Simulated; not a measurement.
# Phonons of NbSiAg in the AlB2 type

Question: is the lattice of NbSiAg in the AlB2 type stable, and if so, what are its coupling constant and resistivity?

Program: an electronic-structure code. Level of theory: DFT PBE, scalar-relativistic, plane waves, PAW; PAW set soft_1. Results are calculated unless marked as measured.

The structure was built from a prototype and need not be the compound's stable phase.

## Step 1: The starting structure

It takes space group P-6m2 (No. 187, hexagonal). The conventional cell has a = 3.927 Å, b = 3.927 Å, c = 4.123 Å, α = 90.00°, β = 90.00°, γ = 120.00°. Nearest to Nb lie 6 Si at 3.06 Å and 6 Ag at 3.06 Å. Nearest to Si lie 3 Ag at 2.27 Å and 6 Nb at 3.06 Å. Nearest to Ag lie 3 Si at 2.27 Å and 6 Nb at 3.06 Å. Farther neighbours are not listed.

## Step 2: Relaxing cell and atoms

Lattice constant and positions set the bands and the force constants, so the cell is relaxed first.

File input.yaml:

```yaml
crystal:
  lattice:
    - [3.92711, 0.0, 0.0]
    - [-1.96355, 3.40098, 0.0]
    - [0.0, 0.0, 4.12346]
  atoms:
    - { symbol: Nb, position: [0.0, 0.0, 0.0] }
    - { symbol: Si, position: [0.33333333, 0.66666667, 0.5] }
    - { symbol: Ag, position: [0.66666667, 0.33333333, 0.5] }
kpoints:
  mp_grid: { grid: [9, 9, 8] }
hamiltonian:
  xc: pbe
  pseudopotentials: { kind: paw, paw: { folder: soft_1 } }
scf:
  occupations: { method: gaussian, width: 0.1 }
output:
  forces: true
  stress: true
  eigenvalues: true
relax:
  adjacent_minimum: "off"
  f_tol: 0.005
  max_steps: 80
  cell: { stress_tol: 0.05 }
```

Command:

```bash
dft run input.yaml --threads 4 --pin off --max-ram 12288MiB --backend cpu --events-out ev --progress --plain --runs-dir out
```

Numbers of over 12 decimals in the logs are rounded to 6 here.

Output:

```text
Engine: dft, aarch64-unknown-linux-gnu
Pseudopotentials: kind: paw
Pseudopotential: Nb, paw, valence charge 13, recommended cutoff 420 eV (normal), soft_1/Nb.paw
Pseudopotential: Si, paw, valence charge 4, recommended cutoff 420 eV (normal), soft_1/Si.paw
Pseudopotential: Ag, paw, valence charge 19, recommended cutoff 420 eV (normal), soft_1/Ag.paw
Functional definition: PBE
  parameter kappa = 0.804
  parameter beta = 0.066725
  exchange = pbe_x(kappa = kappa, mu = beta*pi^2/3)
  correlation = pbe_c(beta = beta)
Crystal: 3 atoms, lattice volume = 55.073 Å³
Basis set: ecut = 420 eV, 1105 PW (Γ), exchange–correlation on 54×54×60 points (8 copies of the dense FFT grid, shifted against one another)
Bands: 22, of which v1, the nominal top of the filled ones, is band 18 counted from 1 (17 counted from 0)
Symmetry: 12 space group operations
Space group: P-6m2 (ITA 187), of the structure as read, at distance tolerance 3.8e-5 Å
k-points: 60 of 648 (time reversal used)
Non-local potential: Nb, projectors of the file, l = 0: 3, l = 1: 2, l = 2: 2, l = 3: 1
Non-local potential: Si, projectors of the file, l = 0: 2, l = 1: 2, l = 2: 1
Non-local potential: Ag, projectors of the file, l = 0: 3, l = 1: 2, l = 2: 2, l = 3: 1
PAW form: soft (Blöchl's): semilocal exchange-correlation on the pseudo side does not see the compensation charge
PAW one-centre angular grid: Nb, 590 points (default); XC on 64 Gauss nodes
PAW one-centre angular grid: Si, 110 points (default); XC on 64 Gauss nodes
PAW one-centre angular grid: Ag, 590 points (default); XC on 64 Gauss nodes
Initial density: superposition of atomic densities (chi_scale 0.1, normalization cell, long waves kept (reshape's long-wave potential 0.00 eV rms))
Initial wavefunctions: pseudopotential atomic-orbital guess
Functional: x = pbe(κ = 0.804, μ = 0.219515), c = pbe(β = 0.066725)
SCF iter   1: F=—  HF=-12780.257001 eV  |F-HF|=—  |Δ(HF+E_count)|=         —  Δρ=1.32e-1  dr2=1.21e1  ethr=3.10e-3  ⟨swp⟩=5.7  Hψ=5888  notcnv=0
preconditioner: auto → Kerker (q_TF=auto, 2.542 Å⁻¹)  [metal: Δε(μ)=0.075 eV  Ē_g=6.180 eV  σ=0.100 eV  W_gap=0.37  n_scr=20 (ndim 8)  ℏωp=22.4 eV  f_vac=0.000  D(μ)=0.44/eV (n_scr^D=0)]
SCF iter   2: F=—  HF=-12777.996670 eV  |F-HF|=—  |Δ(HF+E_count)|=    2.26e0  Δρ=4.82e-2  dr2=1.87e0  ethr=3.10e-3  ⟨swp⟩=2.3  Hψ=3140  notcnv=0
SCF iter   3: F=—  HF=-12777.546592 eV  |F-HF|=—  |Δ(HF+E_count)|=   4.50e-1  Δρ=1.46e-2  dr2=1.66e-1  ethr=3.10e-3  ⟨swp⟩=2.5  Hψ=2422  notcnv=0
SCF iter   4: F=—  HF=-12777.511993 eV  |F-HF|=—  |Δ(HF+E_count)|=   3.46e-2  Δρ=3.43e-3  dr2=7.29e-3  ethr=4.60e-4  ⟨swp⟩=2.2  Hψ=2256  notcnv=0
SCF iter   5: F=—  HF=-12777.511026 eV  |F-HF|=—  |Δ(HF+E_count)|=   9.68e-4  Δρ=6.54e-4  dr2=3.63e-4  ethr=2.02e-5  ⟨swp⟩=2.2  Hψ=2688  notcnv=0
SCF iter   6: F=—  HF=-12777.510962 eV  |F-HF|=—  |Δ(HF+E_count)|=   6.35e-5  Δρ=1.79e-4  dr2=3.26e-5  ethr=1.01e-6  ⟨swp⟩=2.0  Hψ=1915  notcnv=0
SCF iter   7: F=—  HF=-12777.510968 eV  |F-HF|=—  |Δ(HF+E_count)|=   5.89e-6  Δρ=5.00e-5  dr2=1.78e-6  ethr=9.07e-8  ⟨swp⟩=2.1  Hψ=1630  notcnv=0
SCF iter   8: F=-12777.510968 eV  HF=-12777.510968 eV  |F-HF|=9.01e-9  |Δ(HF+E_count)|=   1.87e-7  Δρ=9.49e-6  dr2=5.53e-8  ethr=2.78e-10  ⟨swp⟩=3.3  Hψ=5654  notcnv=0
the search or the solves at the SCF's close seem to have found levels that the self-consistency loop had missed (the run counts 1). By its estimate they hold under 1e-12 electrons; where the run keeps them, the occupations were computed again with them
SCF 1 converged in 8 iterations: F = -12777.510968 eV  dr2 = 5.53e-8
  greatest PAW one-centre occupation: 1.002 electrons in one spin orbital (limit 2), on the Ag atom at site 2 (counted from 0), in its partial waves of l = 0
relax step   1: F+E_penalty+E_count = -12777.51096774 eV  Δ(F+E_penalty+E_count) = +0.000e0 eV  max|allowed force component| = 5.551e-17 eV/Å  Δτ_max = 0.0000 Å  P = -3.603 GPa  Ω = 55.073 Å³  (8 SCF iters, dr2 threshold 1.00e-7 eV, accepted)
Crystal: 3 atoms, lattice volume = 53.302 Å³
Basis set: ecut = 420 eV, 1057 PW (Γ), exchange–correlation on 54×54×60 points (8 copies of the dense FFT grid, shifted against one another)
Initial density: handed on by an earlier stage of this run
Initial wavefunctions: those handed on with the density
iter 1 solved again at ethr=3.29e-5 eV; its pass at ethr=3.10e-3 eV (dr2=1.18e-2 eV) is discarded
SCF iter   1: F=—  HF=-12777.873733 eV  |F-HF|=—  |Δ(HF+E_count)|=         —  Δρ=4.21e-3  dr2=1.20e-2  ethr=3.29e-5  ⟨swp⟩=2.0  Hψ=7488  notcnv=0
preconditioner: auto → Kerker (q_TF=auto, 2.556 Å⁻¹)  [metal: Δε(μ)=0.078 eV  Ē_g=6.668 eV  σ=0.100 eV  W_gap=0.41  n_scr=20 (ndim 8)  ℏωp=22.7 eV  f_vac=0.000  D(μ)=0.76/eV (n_scr^D=2)]
SCF iter   2: F=—  HF=-12777.871490 eV  |F-HF|=—  |Δ(HF+E_count)|=   2.24e-3  Δρ=2.16e-3  dr2=2.67e-3  ethr=3.29e-5  ⟨swp⟩=2.2  Hψ=1727  notcnv=0
SCF iter   3: F=—  HF=-12777.870883 eV  |F-HF|=—  |Δ(HF+E_count)|=   6.07e-4  Δρ=9.05e-4  dr2=7.02e-4  ethr=7.42e-6  ⟨swp⟩=2.3  Hψ=2185  notcnv=0
SCF iter   4: F=—  HF=-12777.870692 eV  |F-HF|=—  |Δ(HF+E_count)|=   1.91e-4  Δρ=2.40e-4  dr2=3.99e-5  ethr=1.95e-6  ⟨swp⟩=2.0  Hψ=1883  notcnv=0
SCF iter   5: F=—  HF=-12777.870689 eV  |F-HF|=—  |Δ(HF+E_count)|=   3.49e-6  Δρ=5.44e-5  dr2=2.00e-6  ethr=1.11e-7  ⟨swp⟩=2.0  Hψ=1793  notcnv=0
SCF iter   6: F=-12777.870688 eV  HF=-12777.870688 eV  |F-HF|=5.48e-8  |Δ(HF+E_count)|=   2.27e-7  Δρ=1.42e-5  dr2=1.20e-7  ethr=8.33e-10  ⟨swp⟩=5.0  Hψ=5506  notcnv=0
SCF 2 converged in 6 iterations: F = -12777.870688 eV  dr2 = 1.20e-7
relax step   2: F+E_penalty+E_count = -12777.87068841 eV  Δ(F+E_penalty+E_count) = -3.597e-1 eV  max|allowed force component| = 1.480e-16 eV/Å  Δτ_max = 0.0000 Å  P = -2.174 GPa  Ω = 53.302 Å³  energy of the carried Pulay correction = +3.581e-4 eV  (6 SCF iters, dr2 threshold 3.00e-7 eV, accepted)
Crystal: 3 atoms, lattice volume = 51.788 Å³
Basis set: ecut = 420 eV, 997 PW (Γ), exchange–correlation on 54×54×60 points (8 copies of the dense FFT grid, shifted against one another)
iter 1 solved again at ethr=4.23e-5 eV; its pass at ethr=3.10e-3 eV (dr2=1.52e-2 eV) is discarded
SCF iter   1: F=—  HF=-12778.149246 eV  |F-HF|=—  |Δ(HF+E_count)|=         —  Δρ=4.61e-3  dr2=1.57e-2  ethr=4.23e-5  ⟨swp⟩=1.4  Hψ=7165  notcnv=0
preconditioner: auto → Kerker (q_TF=auto, 2.568 Å⁻¹)  [metal: Δε(μ)=0.047 eV  Ē_g=6.755 eV  σ=0.100 eV  W_gap=0.26  n_scr=20 (ndim 8)  ℏωp=23.1 eV  f_vac=0.000  D(μ)=0.68/eV (n_scr^D=0)]
SCF iter   2: F=—  HF=-12778.146359 eV  |F-HF|=—  |Δ(HF+E_count)|=   2.89e-3  Δρ=2.46e-3  dr2=4.03e-3  ethr=4.23e-5  ⟨swp⟩=1.8  Hψ=1428  notcnv=0
[...]
relax step   7: F+E_penalty+E_count = -12778.60752745 eV  Δ(F+E_penalty+E_count) = -1.426e-1 eV  max|allowed force component| = 1.727e-16 eV/Å  Δτ_max = 0.0000 Å  P = +1.788 GPa  Ω = 48.220 Å³  energy of the carried Pulay correction = +1.137e-3 eV  (6 SCF iters, dr2 threshold 3.00e-7 eV, accepted)
relax step   8: F+E_penalty+E_count = -12778.60043564 eV  Δ(F+E_penalty+E_count) = +7.092e-3 eV  max|allowed force component| = 7.479e-17 eV/Å  Δτ_max = 0.0000 Å  P = -1.110 GPa  Ω = 48.826 Å³  energy of the carried Pulay correction = +6.894e-4 eV  (6 SCF iters, dr2 threshold 3.00e-7 eV, rejected (line search))
relax step   9: F+E_penalty+E_count = -12778.64743392 eV  Δ(F+E_penalty+E_count) = -3.991e-2 eV  max|allowed force component| = 1.611e-16 eV/Å  Δτ_max = 0.0000 Å  P = -1.623 GPa  Ω = 49.041 Å³  energy of the carried Pulay correction = +7.606e-4 eV  (8 SCF iters, accepted)
relax step  10: F+E_penalty+E_count = -12778.65249075 eV  Δ(F+E_penalty+E_count) = -5.057e-3 eV  max|allowed force component| = 9.098e-17 eV/Å  Δτ_max = 0.0000 Å  P = -0.183 GPa  Ω = 48.559 Å³  energy of the carried Pulay correction = +9.008e-4 eV  (6 SCF iters, dr2 threshold 3.00e-7 eV, accepted)
relax step  11: F+E_penalty+E_count = -12778.65258615 eV  Δ(F+E_penalty+E_count) = -9.539e-5 eV  max|allowed force component| = 1.110e-16 eV/Å  Δτ_max = 0.0000 Å  P = +0.002 GPa  Ω = 48.499 Å³  energy of the carried Pulay correction = +9.177e-4 eV  (6 SCF iters, dr2 threshold 3.00e-7 eV, accepted)
relax step  12: F+E_penalty+E_count = -12778.65599248 eV  Δ(F+E_penalty+E_count) = -3.406e-3 eV  max|allowed force component| = 1.326e-16 eV/Å  Δτ_max = 0.0000 Å  P = +0.118 GPa  Ω = 48.499 Å³  stress off target by 1.94e-1 GPa  SCF on the basis re-selected at this cell (its energy is not comparable with the rows above)  (6 SCF iters)
relax step  13: F+E_penalty+E_count = -12778.65602530 eV  Δ(F+E_penalty+E_count) = -3.282e-5 eV  max|allowed force component| = 2.745e-16 eV/Å  Δτ_max = 0.0000 Å  P = +0.006 GPa  Ω = 48.531 Å³  energy of the carried Pulay correction = -1.293e-5 eV  (6 SCF iters, dr2 threshold 9.42e-8 eV, accepted)
iter 1 solved again at ethr=7.65e-8 eV; its pass at ethr=3.10e-3 eV (dr2=2.75e-5 eV) is discarded
SCF iter   1: F=—  HF=-12778.656037 eV  |F-HF|=—  |Δ(HF+E_count)|=         —  Δρ=2.68e-6  dr2=1.13e-9  ethr=7.65e-8  ⟨swp⟩=3.0  Hψ=8936  notcnv=0
eigensolver tolerance schedule: the retry pair's looser diagonalisation over-reported the residual by 24319.55 of it (diagonalisation noise at 1.50 of the residual, at the tolerance the schedule requests for it); recorded, not acted on — ethr = c·dr2/N_el stays at c = 1.0e-1
preconditioner: auto → none  [metal: Δε(μ)=0.097 eV  Ē_g=6.824 eV  σ=0.100 eV  W_gap=0.49  n_scr=8 (ndim 8)  ℏωp=23.8 eV  f_vac=0.000  D(μ)=1.97/eV (n_scr^D=8)]
SCF iter   2: F=—  HF=-12778.656040 eV  |F-HF|=—  |Δ(HF+E_count)|=   2.87e-6  Δρ=1.23e-6  dr2=3.74e-10  ethr=3.14e-12  ⟨swp⟩=3.0  Hψ=2999  notcnv=0
SCF iter   3: F=—  HF=-12778.656040 eV  |F-HF|=—  |Δ(HF+E_count)|=  4.37e-11  Δρ=8.01e-7  dr2=1.20e-10  ethr=1.04e-12  ⟨swp⟩=1.0  Hψ=1320  notcnv=0
iter 4 did not close the SCF: its close was put off for the readings that it lacked (scf_convergence_deferred on its scf_iter line)
SCF iter   4: F=-12778.656040 eV  HF=-12778.656040 eV  |F-HF|=0.00e0  |Δ(HF+E_count)|=  8.19e-11  Δρ=1.15e-7  dr2=4.82e-12  ethr=1.00e-12  ⟨swp⟩=2.0  Hψ=1416  notcnv=0
iter 5 did not close the SCF: its close was put off for the readings that it lacked (scf_convergence_deferred on its scf_iter line)
SCF iter   5: F=-12778.656040 eV  HF=-12778.656040 eV  |F-HF|=3.64e-12  |Δ(HF+E_count)|=  1.82e-12  Δρ=4.53e-8  dr2=6.98e-13  ethr=1.00e-12  ⟨swp⟩=1.0  Hψ=1320  notcnv=0
iter 6 did not close the SCF: its close was put off for the readings that it lacked (scf_convergence_deferred on its scf_iter line)
SCF iter   6: F=-12778.656040 eV  HF=-12778.656040 eV  |F-HF|=1.82e-12  |Δ(HF+E_count)|=  3.64e-12  Δρ=2.05e-8  dr2=1.37e-13  ethr=1.00e-12  ⟨swp⟩=1.0  Hψ=1320  notcnv=0
iter 7 did not close the SCF: its close was put off for the readings that it lacked (scf_convergence_deferred on its scf_iter line)
SCF iter   7: F=-12778.656040 eV  HF=-12778.656040 eV  |F-HF|=0.00e0  |Δ(HF+E_count)|=  3.64e-12  Δρ=7.43e-9  dr2=1.64e-14  ethr=1.00e-12  ⟨swp⟩=1.0  Hψ=1320  notcnv=0
SCF iter   8: F=-12778.656040 eV  HF=-12778.656040 eV  |F-HF|=3.64e-12  |Δ(HF+E_count)|=  3.64e-12  Δρ=9.30e-10  dr2=1.93e-16  ethr=1.00e-12  ⟨swp⟩=2.0  Hψ=3474  notcnv=0
SCF 14 converged in 8 iterations: F = -12778.656040 eV  dr2 = 1.93e-16
relax step  14: F+E_penalty+E_count = -12778.65603973 eV  Δ(F+E_penalty+E_count) = -1.443e-5 eV  max|allowed force component| = 2.529e-16 eV/Å  Δτ_max = 0.0000 Å  P = +0.006 GPa  Ω = 48.531 Å³  stress off target by 1.16e-2 GPa  SCF on the basis re-selected at this cell (its energy is not comparable with the rows above)  (8 SCF iters)
basis re-selected at this cell: Δ(F+E_penalty+E_count) = -1.443e-5 eV, ΔP = -0.000 GPa vs the last step (what re-selecting the basis moved, of the pressure what is left beyond the Pulay correction that the steps carried, after the strain that the cell walked since its last selection, with what the two solves' SCF thresholds leave and, on support functions, any second-order correction that the steps lacked; it is no m [...]
SCF converged after 8 iterations
Free energy (F): -12778.656040 eV
Harris-Foulkes:  -12778.656040 eV  (|F-HF|=3.64e-12)
Internal energy: -12778.646206 eV  (E = F + TS)
E sigma→0 (E₀):  -12778.651123 eV
Entropy (-TS):   -0.009834 eV (-3.278 meV/atom)
Fermi energy:    16.556609 eV
--- Per-component energies (eV) ---
  E_band       = -326.868720
  E_kinetic    = 879.632578
  E_local      = -3440.445349  (includes V_loc(G=0)·N_el)
  E_nonlocal   = 147.222636
  E_hartree    = 1576.576454
  E_xc         = -382.233309
  E_vxc        = -451.296728  (∫ρ·V_xc dr)
  E_paw        = -7546.639167  (= ΣΔE_a)
  E_vpaw       = -615.135224  (= ΣTr[D̂ρ^β])
  E_aug_tail   = 0.000460  (compensation charges beyond the density's cutoff)
  E_ewald      = -4012.760508
  E_smearing   = -0.009834  (= −TS)
  E_closure    = -0.000000  (closes the sum)
  Σ components = -12778.656040   (vs F -12778.656040, Δ=0.00e0)
--- Forces (eV/Å), atoms counted from 1 ---
  atom   1  Nb     0.00000000     0.00000000    -0.00000000
  atom   2  Si     0.00000000     0.00000000     0.00000000
  atom   3  Ag    -0.00000000    -0.00000000    -0.00000000
  max |Σ_I F_I| component: 6.85e-16 eV/Å
--- Stress (GPa, compression-positive) ---
        0.011614      -0.000000       0.000000
       -0.000000       0.011614      -0.000000
        0.000000      -0.000000      -0.004332
  P = ⅓ Tr σ = 0.0063 GPa (0.063 kbar)
--- Band table (eV; the first three rows and the last of 60) ---
  k-point 0: bands = [... 14 lower, 13.5571, 13.5571, 14.0384, 17.0307, 18.6270, 18.6270, 19.3278, 19.3278]
  k-point 1: bands = [... 14 lower, 13.9201, 13.9201, 14.5258, 17.1960, 17.4142, 17.4142, 19.6835, 20.6438]
  k-point 2: bands = [... 14 lower, 14.7661, 14.7661, 15.1004, 16.2548, 16.2548, 17.5000, 18.2956, 20.6333]
  k-point 59: bands = [... 14 lower, 12.9970, 13.7622, 14.8373, 15.3076, 17.9608, 18.0430, 18.2354, 18.8683]
--- Relaxed structure (12 steps of the walk, 11 accepted, 2 SCFs on fresh bases) ---
  F+E_penalty+E_count = -12778.65603973 eV   max|allowed force component| = 2.529e-16 eV/Å   (the final SCF, on the basis selected at the relaxed cell)
  cell:  # Å, volume = 48.5310 Å³
    - [4.401696, -3.2356098581176295e-6, 0]
    - [-2.200845, 3.811982, 1.1183964617528779e-17]
    - [0, 1.3559806688238237e-17, 2.892332]
  atoms:
    - { symbol: Nb, position: [0, 0, 0] }
    - { symbol: Si, position: [0.333333, 0.666667, 0.500000] }
    - { symbol: Ag, position: [0.666667, 0.333333, 0.500000] }
```

It took 25 s on 4 threads of Arm Neoverse V2, shared host; peak memory 0.45 GiB.

Step by step:

| step | energy less that of the first step (eV) | largest force component (eV/Å) | pressure (GPa) | volume (Å³) |
| --- | --- | --- | --- | --- |
| 1 | 0.0000 | 0.0000 | -3.60 | 55.07 |
| 2 | -0.3597 | 0.0000 | -2.17 | 53.30 |
| 3 | -0.6341 | 0.0000 | -0.85 | 51.79 |
| 4 | -0.8076 | 0.0000 | 0.63 | 50.45 |
| 5 | -0.8874 | 0.0000 | 0.99 | 49.64 |
| 6 | -0.9540 | 0.0000 | -0.19 | 49.52 |
| 7 | -1.0966 | 0.0000 | 1.79 | 48.22 |
| 8 | -1.0895 | 0.0000 | -1.11 | 48.83 |
| 9 | -1.1365 | 0.0000 | -1.62 | 49.04 |
| 10 | -1.1415 | 0.0000 | -0.18 | 48.56 |
| 11 | -1.1416 | 0.0000 | 0.00 | 48.50 |
| 12* | -1.1450 | 0.0000 | 0.12 | 48.50 |
| 13 | -1.1451 | 0.0000 | 0.01 | 48.53 |
| 14* | -1.1451 | 0.0000 | 0.01 | 48.53 |

Relaxation steps marked * repeat the geometry before them on a plane-wave basis chosen anew for their cell, so energy and pressure can jump there. Relaxation step 8 was tried and not accepted.

Forces are held to the 12 operations that the run works with; a distortion that breaks them can't arise in this run.

| cell as run | before | after | change |
| --- | --- | --- | --- |
| a (Å) | 3.927 | 4.402 | +12.1 % |
| b (Å) | 3.927 | 4.402 | +12.1 % |
| c (Å) | 4.123 | 2.892 | -29.9 % |
| volume (Å³/atom) | 18.36 | 16.18 | -11.9 % |

Final coordinates:

```cif
data_structure
_symmetry_space_group_name_H-M 'P 1'
_symmetry_Int_Tables_number 1
_cell_length_a 4.4017
_cell_length_b 4.4017
_cell_length_c 2.8923
_cell_angle_alpha 90.000
_cell_angle_beta 90.000
_cell_angle_gamma 120.000
_cell_volume 48.53
loop_
_atom_site_label
_atom_site_type_symbol
_atom_site_fract_x
_atom_site_fract_y
_atom_site_fract_z
_atom_site_occupancy
Nb1 Nb 0.00000 0.00000 0.00000 1
Si2 Si 0.33333 0.66667 0.50000 1
Ag3 Ag 0.66667 0.33333 0.50000 1
```

This step gave:

```
pressure          : 0.006299 GPa
volume per atom   : 16.18 Å³/atom
metallic on mesh  : yes
gap on the k-mesh : 0 eV
```

The largest force is now zero by symmetry and the largest stress component 0.012 GPa.

## Step 3: Relaxing cell and atoms

The relaxation is repeated from the new cell as a check.

input.yaml, the sections that differ from step 2:

```yaml
crystal:
  lattice:
    - [4.4016958398, -3.2356e-06, 0.0]
    - [-2.2008451178, 3.8119820348, 0.0]
    - [0.0, 0.0, 2.8923322712]
  atoms:
    - { symbol: Nb, position: [0.0, 0.0, 0.0] }
    - { symbol: Si, position: [0.3333333333, 0.6666666667, 0.5] }
    - { symbol: Ag, position: [0.6666666667, 0.3333333333, 0.5] }
kpoints:
  mp_grid: { grid: [9, 9, 10] }
# hamiltonian, scf, output, relax: as in step 2
```

Output:

```text
[the first part of the log is left out]
  E_vxc        = -451.336241  (∫ρ·V_xc dr)
  E_paw        = -7546.617814  (= ΣΔE_a)
  E_vpaw       = -615.094578  (= ΣTr[D̂ρ^β])
  E_aug_tail   = 0.000460  (compensation charges beyond the density's cutoff)
  E_ewald      = -4014.200894
  E_smearing   = -0.008078  (= −TS)
  E_closure    = -0.000000  (closes the sum)
  Σ components = -12778.663699   (vs F -12778.663699, Δ=0.00e0)
[...]
--- Stress (GPa, compression-positive) ---
        0.036264      -0.000000       0.000000
        0.000000       0.036264      -0.000000
        0.000000      -0.000000       0.042371
  P = ⅓ Tr σ = 0.0383 GPa (0.383 kbar)
--- Band table (eV; the first three rows and the last of 72) ---
[...]
--- Relaxed structure (3 steps of the walk, 3 accepted, 1 SCFs on fresh bases) ---
[...]
cell:  # Å, volume = 48.4947 Å³
    - [4.397350, -3.2323989109092156e-6, 0.0]
    - [-2.198672, 3.808219, 0.0]
    - [0.0, 0.0, 2.895888]
  atoms:
    - { symbol: Nb, position: [0, 0, 0.0] }
    - { symbol: Si, position: [0.333333, 0.666667, 0.500000] }
    - { symbol: Ag, position: [0.666667, 0.333333, 0.500000] }
```

Wall time 8 s (4 threads); peak memory 0.44 GiB.

The steps of the relaxation:

| step | energy less that of the first step (eV) | largest force component (eV/Å) | pressure (GPa) | volume (Å³) |
| --- | --- | --- | --- | --- |
| 1 | 0.0000 | 0.0000 | -0.09 | 48.53 |
| 2 | -0.0001 | 0.0000 | -0.03 | 48.52 |
| 3 | -0.0001 | 0.0000 | 0.04 | 48.49 |
| 4 | -0.0001 | 0.0000 | 0.04 | 48.49 |

The log counts 1 steps on a newly chosen plane-wave basis, not all of them marked here; energy and pressure can jump at such steps.

| conventional cell, symmetrised | before | after | change |
| --- | --- | --- | --- |
| a (Å) | 4.402 | 4.397 | -0.1 % |
| b (Å) | 4.402 | 4.397 | -0.1 % |
| c (Å) | 2.892 | 2.896 | +0.1 % |
| volume (Å³/atom) | 16.18 | 16.16 | -0.1 % |

Final coordinates:

```xyz
3
Lattice="4.3974 0.0000 0.0000 -2.1987 3.8082 0.0000 0.0000 0.0000 2.8959" Properties=species:S:1:pos:R:3 pbc="T T T"
Nb    0.0000    0.0000    0.0000
Si    0.0000    2.5388    1.4479
Ag    2.1987    1.2694    1.4479
```

This step gave:

```
pressure        : 0.03830 GPa
volume per atom : 16.16 Å³/atom
```

The largest force is now zero by symmetry and the largest stress component 0.042 GPa.

[end of part 1 of 3]

[Logs are printed without paths, hosts, clocks, repeated set-up lines and the standing remarks that a program may print on its own settings, such as how far it seeks lower states.]

[Hosts, paths, dates, database ids (printed as entryN), source tags and the programs' standing remarks are cut or masked in the printed files.]
